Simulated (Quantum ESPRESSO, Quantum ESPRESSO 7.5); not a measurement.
## Bi2Te3 quintuple layer, 1 layer, stepped through biaxial strain

What law, if any, do the results for Bi2Te3 quintuple layer, 1 layer follow against biaxial strain?

Method: plane-wave DFT, PBE, GBRV ultrasoft pseudopotentials, in Quantum ESPRESSO 7.5.

Report form: the programs' logs are mostly left out.

### 1. Set-up

The cell holds 5 atoms: 3 Te and 2 Bi. Its edges and angles: a = 4.440 Å, b = 4.440 Å, c = 22.200 Å, α = 90.0°, β = 90.0°, γ = 120.0°. It derives from Bi2Te3. Vacuum lies along c.

Set-up: Cell and atoms are first relaxed; each strained cell is then held and the atoms relax in it. A periodic run with 15 Å of vacuum in the starting cell gives the vacuum levels, and bands follow along a path.

Members -2, -1, 0, 1 and 2 took the same steps and show in the table alone.

### 2. Variable-cell relaxation of the reference

What the set-up leaves free in this member is relaxed.

File ref.relax.in:

```
&control
  prefix = 'ref.relax'
  outdir = './out'
  pseudo_dir = './pseudo'
  nstep = 80
  forc_conv_thr = 0.0004
  calculation = 'vc-relax'
  etot_conv_thr = 1e-06
/
&system
  ibrav = 0
  nat = 5
  ntyp = 2
  ecutwfc = 50
  ecutrho = 250
  occupations = 'smearing'
  smearing = 'fd'
  degauss = 0.004
/
&electrons
  conv_thr = 1e-09
  mixing_beta = 0.4
  electron_maxstep = 120
  mixing_mode = 'plain'
/
&ions
/
&cell
  cell_dofree = '2Dxy'
  press_conv_thr = 0.3
/
ATOMIC_SPECIES
  Te  127.6000  te_pbe_v1.uspp.F.UPF
  Bi  208.9804  bi_pbe_v1.uspp.F.UPF
CELL_PARAMETERS angstrom
  4.44000000000000 0.00000000000000 0.00000000000000
  -2.22000000000000 3.84515279280291 0.00000000000000
  0.00000000000000 0.00000000000000 22.20000000000000
ATOMIC_POSITIONS crystal
  Te  0.333333333300 0.666666666700 0.337837837838
  Bi  0.666666666700 0.333333333300 0.412162162162
  Te  0.000000000000 0.000000000000 0.500000000000
  Bi  0.333333333300 0.666666666700 0.587837837838
  Te  0.666666666700 0.333333333300 0.662162162162
K_POINTS automatic
  12 12 1 0 0 0
```

The run is started by

```bash
OMP_NUM_THREADS=1 mpirun -n 4 pw.x -nk 4 -in ref.relax.in > ref.relax.out
```

Wall time 16 min (4 MPI ranks of Arm Neoverse V2, shared host); peak memory 1.2 GiB; 64 min of CPU time.

The steps of the relaxation:

```tsv
step	energy less that of the first step (eV)	largest force (eV/Å)	volume (Å³)
1	0.0000	0.4215	379.01
2	-0.0104	0.3568	379.91
3	-0.0201	0.2930	380.88
4	-0.0317	0.2083	382.30
5	-0.0436	0.1953	384.35
6	-0.0514	0.2080	386.85
7	-0.0538	0.1802	387.32
8	-0.0566	0.1335	387.40
9	-0.0601	0.0540	387.02
10	-0.0631	0.0799	385.84
11	-0.0643	0.0958	385.00
12	-0.0657	0.1022	384.07
13	-0.0679	0.1012	382.69
14	-0.0708	0.0873	380.61
15	-0.0733	0.0459	377.62
16	-0.0736	0.0157	376.68
17	-0.0737	0.0052	376.80
18	-0.0737	0.0001	376.99
19	-0.0737	0.0002	376.99
```

```tsv
cell as run	before	after	change
a (Å)	4.440	4.428	-0.3 %
b (Å)	4.440	4.428	-0.3 %
```

The atoms that moved most (Å, along periodic axes as changes of fractional coordinates times the final cell, across vacuum about the mean position):

```tsv
atom	dx	dy	dz	length
Te1	0.000	0.000	-0.181	0.181
Te5	0.000	0.000	0.181	0.181
Bi2	0.000	0.000	-0.112	0.112
Bi4	0.000	0.000	0.112	0.112
```

The relaxed structure:

```cif
data_structure
_symmetry_space_group_name_H-M 'P 1'
_symmetry_Int_Tables_number 1
_cell_length_a 4.4282
_cell_length_b 4.4282
_cell_length_c 22.2000
_cell_angle_alpha 90.000
_cell_angle_beta 90.000
_cell_angle_gamma 120.000
_cell_volume 376.99
loop_
_atom_site_label
_atom_site_type_symbol
_atom_site_fract_x
_atom_site_fract_y
_atom_site_fract_z
_atom_site_occupancy
Te1 Te 0.33333 0.66667 0.32969 1
Bi2 Bi 0.66667 0.33333 0.40712 1
Te3 Te 0.00000 0.00000 0.50000 1
Bi4 Bi 0.33333 0.66667 0.59288 1
Te5 Te 0.66667 0.33333 0.67031 1
```

 The last row is no step: it is a fresh SCF in the final cell with a new plane-wave basis, +0 meV from the row before.

Read from the output:

```
free energy  : -6124.3469 eV
Fermi energy : 0.7141 eV
```

### 3. Relaxing the ions, -4 %

File m0.relax.in:

```
&control
  prefix = 'm0.relax'
  outdir = './out'
  pseudo_dir = './pseudo'
  nstep = 40
  forc_conv_thr = 0.0003
  calculation = 'relax'
  tstress = .true.
/
&system
  ibrav = 0
  nat = 5
  ntyp = 2
  ecutwfc = 50
  ecutrho = 250
  occupations = 'smearing'
  smearing = 'fd'
  degauss = 0.002
/
&electrons
  conv_thr = 1e-09
  mixing_beta = 0.4
  electron_maxstep = 120
  mixing_mode = 'plain'
/
&ions
/
ATOMIC_SPECIES
  Te  127.6000  te_pbe_v1.uspp.F.UPF
  Bi  208.9804  bi_pbe_v1.uspp.F.UPF
CELL_PARAMETERS angstrom
  4.25105317536000 0.00000000000000 0.00000000000000
  -2.12552658720000 3.68152004256000 0.00000000000000
  0.00000000000000 0.00000000000000 22.20000000000000
ATOMIC_POSITIONS crystal
  Te  0.333333333300 0.666666666700 0.329688817300
  Bi  0.666666666700 0.333333333300 0.407119823400
  Te  0.000000000000 0.000000000000 0.500000000000
  Bi  0.333333333300 0.666666666700 0.592880176600
  Te  0.666666666700 0.333333333300 0.670311182700
K_POINTS automatic
  12 12 1 0 0 0
```

The run is started by

```bash
OMP_NUM_THREADS=1 mpirun -n 4 pw.x -nk 4 -in m0.relax.in > m0.relax.out
```

Run time: 9 min. Hardware: 4 MPI ranks; peak memory 1.1 GiB.

Step by step:

```tsv
step	energy less that of the first step (eV)	largest force (eV/Å)
1	0.0000	0.6065
2	-0.0155	0.4854
3	-0.0275	0.3681
4	-0.0393	0.2169
5	-0.0486	0.3167
6	-0.0541	0.3438
7	-0.0614	0.3190
8	-0.0717	0.2048
9	-0.0759	0.0582
10	-0.0763	0.0174
11	-0.0764	0.0013
```

The atoms that moved most (Å):

```tsv
atom	dx	dy	dz	length
Te1	0.000	0.000	-0.160	0.160
Te5	0.000	0.000	0.160	0.160
Bi2	0.000	0.000	-0.075	0.075
Bi4	0.000	0.000	0.075	0.075
```

Final coordinates:

```xyz
5
Lattice="4.2511 0.0000 0.0000 -2.1255 3.6815 0.0000 0.0000 0.0000 22.2000" Properties=species:S:1:pos:R:3
Te    0.0000    2.4543    7.1595
Bi    2.1255    1.2272    8.9628
Te    0.0000    0.0000   11.1000
Bi    0.0000    2.4543   13.2372
Te    2.1255    1.2272   15.0405
```

The relaxation lowers the energy by 15 meV an atom.

This step gave:

| Quantity | Value |
| --- | --- |
| free energy | -6124.2245 eV |
| Fermi energy | 1.549 eV |

### 4. SCF with pw.x, -4 %

The self-consistent run of this member.

File m0.scf.in:

```
&control
  prefix = 'm0.scf'
  outdir = './out'
  pseudo_dir = './pseudo'
  calculation = 'scf'
  tprnfor = .true.
/
&system
  ibrav = 0
  nat = 5
  ntyp = 2
  ecutwfc = 40
  ecutrho = 200
  occupations = 'smearing'
  smearing = 'fd'
  degauss = 0.002
  nbnd = 28
/
&electrons
  conv_thr = 1e-09
  mixing_beta = 0.4
  electron_maxstep = 120
  mixing_mode = 'plain'
/
ATOMIC_SPECIES
  Te  127.6000  te_pbe_v1.uspp.F.UPF
  Bi  208.9804  bi_pbe_v1.uspp.F.UPF
CELL_PARAMETERS angstrom
  4.25105317536000 0.00000000000000 0.00000000000000
  -2.12552658720000 3.68152004256000 0.00000000000000
  0.00000000000000 0.00000000000000 22.20000000000000
ATOMIC_POSITIONS crystal
  Te  0.333333333300 0.666666666700 0.322502097100
  Bi  0.666666666700 0.333333333300 0.403730571400
  Te  0.000000000000 0.000000000000 0.500000000000
  Bi  0.333333333300 0.666666666700 0.596269428600
  Te  0.666666666700 0.333333333300 0.677497902900
K_POINTS automatic
  12 12 1 0 0 0
```

The run is started by

```bash
OMP_NUM_THREADS=1 mpirun -n 4 pw.x -nk 4 -in m0.scf.in > m0.scf.out
```

Elapsed: 49 s, on 4 MPI ranks; peak memory 0.84 GiB; 3.3 min of CPU time.

Numbers from this step:

```
free energy                          : -6124.1876 eV
Fermi energy                         : 1.485 eV
valence top, on the run's zero       : 0.9096 eV
conduction bottom, on the run's zero : 2.145 eV
gap by band count                    : 1.236 eV
```

### 5. Potential by pp.x, -4 %

plot_num = 11 writes the bare and Hartree potential, from which vacuum levels or, in a crystal, the mean potential are read.

File m0.pot.in:

```
&inputpp
  prefix = 'm0.scf'
  outdir = './out'
  filplot = 'm0.pot.dat'
  plot_num = 11
/
```

The run is started by

```bash
OMP_NUM_THREADS=1 mpirun -n 4 pp.x -in m0.pot.in > m0.pot.out
```

It took 1 s on 4 MPI ranks; peak memory 0.12 GiB.

This step gave:

```
slope of the potential above                                          : 2.07e-4 eV/Å
upper vacuum line continued to the top atoms, over the valence top    : 5.118 eV
slope of the potential below                                          : -1.37e-4 eV/Å
lower vacuum line continued to the bottom atoms, over the valence top : 5.118 eV
vacuum level at the upper face over the valence top of the mesh       : 5.119 eV
vacuum level at the lower face over the valence top of the mesh       : 5.119 eV
```

Electrostatic potential energy of an electron; zero at the highest filled level of the SCF mesh. Table of potential energy, planar mean by z:

```tsv
z (Å)	potential energy, planar mean (eV)
0	5.12
1	5.12
2	5.12
3	5.12
4	5.11
5	5.01
6	3.32
7	15.6
8	-1.07
9	-12.3
10	-0.235
11	16.4
12	0.566
13	-10.8
14	-3.72
15	16.3
16	2.45
17	4.92
18	5.11
19	5.12
20	5.12
21	5.12
22	5.12
```

### 6. Band structure, -4 %

Bands along a path place the edges.

m0.bands.in is the input of step 4 with these lines changed:

```diff
@@ -1,7 +1,6 @@
 &control
-  prefix = 'm0.scf'
+  prefix = 'm0.bands'
   outdir = './out'
   pseudo_dir = './pseudo'
-  calculation = 'scf'
-  tprnfor = .true.
+  calculation = 'bands'
 /
@@ -16,6 +15,6 @@
   degauss = 0.002
-  nbnd = 28
+  nbnd = 30
 /
 &electrons
-  conv_thr = 1e-09
+  conv_thr = 1e-07
   mixing_beta = 0.4
@@ -37,3 +36,7 @@
   Te  0.666666666700 0.333333333300 0.677497902900
-K_POINTS automatic
-  12 12 1 0 0 0
+K_POINTS crystal_b
+4
+  0.0000000000 0.0000000000 0.0000000000 12
+  0.5000000000 0.0000000000 0.0000000000 12
+  0.3333333333 0.3333333333 0.0000000000 12
+  0.0000000000 0.0000000000 0.0000000000 1
```

The run is started by

```bash
cp -r out/m0.scf.save out/m0.bands.save
cp out/m0.scf.xml out/m0.bands.xml
OMP_NUM_THREADS=1 mpirun -n 4 pw.x -nk 4 -in m0.bands.in > m0.bands.out
```

Elapsed: 45 s, on 4 MPI ranks; peak memory 0.49 GiB.

Numbers from this step:

```
valence top, on the run's zero       : 0.9188 eV
conduction bottom, on the run's zero : 2.146 eV
gap by band count                    : 1.227 eV
```

Band numbers count within the set of bands kept for display. Electronic bands along the path, in eV, zero at the highest filled level of the SCF mesh; v1 is the highest filled band, c1 the lowest empty one:

```tsv
point	v4	v3	v2	v1	c1	c2	c3	c4
Γ	-0.77	-0.44	-0.19	-0.19	1.24	1.65	1.65	2.50
halfway	-1.48	-1.08	-0.32	-0.27	1.35	2.09	2.30	3.05
M	-1.99	-1.47	-0.82	-0.59	1.40	1.70	2.08	3.17
halfway	-2.29	-1.33	-0.84	-0.58	1.69	1.79	2.23	3.42
K	-2.60	-1.47	-0.75	-0.75	1.44	2.30	2.30	3.45
halfway	-1.60	-0.87	-0.54	-0.21	1.76	2.01	2.03	3.11
Γ	-0.77	-0.44	-0.19	-0.19	1.24	1.65	1.65	2.50
```

Along this path the valence top lies between K and Γ and the conduction bottom at Γ.

### 7. Relaxing the ions, -3 %

File m1.relax.in:

```
&control
  prefix = 'm1.relax'
  outdir = './out'
  pseudo_dir = './pseudo'
  nstep = 40
  forc_conv_thr = 0.0003
  calculation = 'relax'
  tstress = .true.
/
&system
  ibrav = 0
  nat = 5
  ntyp = 2
  ecutwfc = 50
  ecutrho = 250
  occupations = 'smearing'
  smearing = 'fd'
  degauss = 0.002
/
&electrons
  conv_thr = 1e-09
  mixing_beta = 0.4
  electron_maxstep = 120
  mixing_mode = 'plain'
/
&ions
/
ATOMIC_SPECIES
  Te  127.6000  te_pbe_v1.uspp.F.UPF
  Bi  208.9804  bi_pbe_v1.uspp.F.UPF
CELL_PARAMETERS angstrom
  4.29533497927000 0.00000000000000 0.00000000000000
  -2.14766748915000 3.71986920967000 0.00000000000000
  0.00000000000000 0.00000000000000 22.20000000000000
ATOMIC_POSITIONS crystal
  Te  0.333333333300 0.666666666700 0.329688817300
  Bi  0.666666666700 0.333333333300 0.407119823400
  Te  0.000000000000 0.000000000000 0.500000000000
  Bi  0.333333333300 0.666666666700 0.592880176600
  Te  0.666666666700 0.333333333300 0.670311182700
K_POINTS automatic
  12 12 1 0 0 0
```

The run is started by

```bash
OMP_NUM_THREADS=1 mpirun -n 4 pw.x -nk 4 -in m1.relax.in > m1.relax.out
```

It took 8.9 min on 4 MPI ranks; peak memory 1.2 GiB; 36 min of CPU time.

The steps of the relaxation:

```tsv
step	energy less that of the first step (eV)	largest force (eV/Å)
1	0.0000	0.4365
2	-0.0081	0.3543
3	-0.0145	0.2735
4	-0.0209	0.1679
5	-0.0260	0.2183
6	-0.0288	0.2464
7	-0.0326	0.2372
8	-0.0381	0.1691
9	-0.0410	0.0567
10	-0.0414	0.0181
11	-0.0414	0.0014
```

The atoms that moved most (Å):

```tsv
atom	dx	dy	dz	length
Te5	0.000	0.000	0.120	0.120
Te1	0.000	0.000	-0.120	0.120
Bi4	0.000	0.000	0.056	0.056
Bi2	0.000	0.000	-0.056	0.056
```

The relaxed structure:

```xyz
5
Lattice="4.2953 0.0000 0.0000 -2.1477 3.7199 0.0000 0.0000 0.0000 22.2000" Properties=species:S:1:pos:R:3
Te    0.0000    2.4799    7.1995
Bi    2.1477    1.2400    8.9819
Te    0.0000    0.0000   11.1000
Bi    0.0000    2.4799   13.2181
Te    2.1477    1.2400   15.0005
```

The relaxation lowers the energy by 8 meV an atom.

Numbers from this step:

| Property | Result |
| --- | --- |
| free energy | -6124.2794 eV |
| Fermi energy | 1.292 eV |

### 8. SCF with pw.x, -3 %

File m1.scf.in:

```
&control
  prefix = 'm1.scf'
  outdir = './out'
  pseudo_dir = './pseudo'
  calculation = 'scf'
  tprnfor = .true.
/
&system
  ibrav = 0
  nat = 5
  ntyp = 2
  ecutwfc = 40
  ecutrho = 200
  occupations = 'smearing'
  smearing = 'fd'
  degauss = 0.002
  nbnd = 28
/
&electrons
  conv_thr = 1e-09
  mixing_beta = 0.4
  electron_maxstep = 120
  mixing_mode = 'plain'
/
ATOMIC_SPECIES
  Te  127.6000  te_pbe_v1.uspp.F.UPF
  Bi  208.9804  bi_pbe_v1.uspp.F.UPF
CELL_PARAMETERS angstrom
  4.29533497927000 0.00000000000000 0.00000000000000
  -2.14766748915000 3.71986920967000 0.00000000000000
  0.00000000000000 0.00000000000000 22.20000000000000
ATOMIC_POSITIONS crystal
  Te  0.333333333300 0.666666666700 0.324303763700
  Bi  0.666666666700 0.333333333300 0.404590401800
  Te  0.000000000000 0.000000000000 0.500000000000
  Bi  0.333333333300 0.666666666700 0.595409598200
  Te  0.666666666700 0.333333333300 0.675696236300
K_POINTS automatic
  12 12 1 0 0 0
```

The run is started by

```bash
OMP_NUM_THREADS=1 mpirun -n 4 pw.x -nk 4 -in m1.scf.in > m1.scf.out
```

Run time: 49 s. Hardware: 4 MPI ranks; peak memory 0.63 GiB.

This step gave:

- free energy: -6124.2423 eV
- Fermi energy: 1.317 eV
- valence top, on the run's zero: 0.6949 eV
- conduction bottom, on the run's zero: 1.871 eV
- gap by band count: 1.177 eV

### 9. Relaxation with pw.x, 3 %

File m7.relax.in:

```
&control
  prefix = 'm7.relax'
  outdir = './out'
  pseudo_dir = './pseudo'
  nstep = 40
  forc_conv_thr = 0.0003
  calculation = 'relax'
  tstress = .true.
/
&system
  ibrav = 0
  nat = 5
  ntyp = 2
  ecutwfc = 50
  ecutrho = 250
  occupations = 'smearing'
  smearing = 'fd'
  degauss = 0.002
/
&electrons
  conv_thr = 1e-09
  mixing_beta = 0.4
  electron_maxstep = 120
  mixing_mode = 'plain'
/
&ions
/
ATOMIC_SPECIES
  Te  127.6000  te_pbe_v1.uspp.F.UPF
  Bi  208.9804  bi_pbe_v1.uspp.F.UPF
CELL_PARAMETERS angstrom
  4.56102580273000 0.00000000000000 0.00000000000000
  -2.28051290085000 3.94996421233000 0.00000000000000
  0.00000000000000 0.00000000000000 22.20000000000000
ATOMIC_POSITIONS crystal
  Te  0.333333333300 0.666666666700 0.329688817300
  Bi  0.666666666700 0.333333333300 0.407119823400
  Te  0.000000000000 0.000000000000 0.500000000000
  Bi  0.333333333300 0.666666666700 0.592880176600
  Te  0.666666666700 0.333333333300 0.670311182700
K_POINTS automatic
  12 12 1 0 0 0
```

The run is started by

```bash
OMP_NUM_THREADS=1 mpirun -n 4 pw.x -nk 4 -in m7.relax.in > m7.relax.out
```

Elapsed: 10 min, on 4 MPI ranks; peak memory 1.3 GiB.

(Continued in part 2 of 2.)

[Logs are printed without paths, hosts, clocks, repeated set-up lines and the standing remarks that a program may print on its own settings, such as how far it seeks lower states.]

[Hosts, paths, dates, database ids (printed as entryN), source tags and the programs' standing remarks are cut or masked in the printed files.]

[Maps of the electrostatic potential energy from the unnamed code leave out the sawtooth potential of an applied field or a dipole correction, so their vacuum need not be flat; planar profiles and work functions include it.]
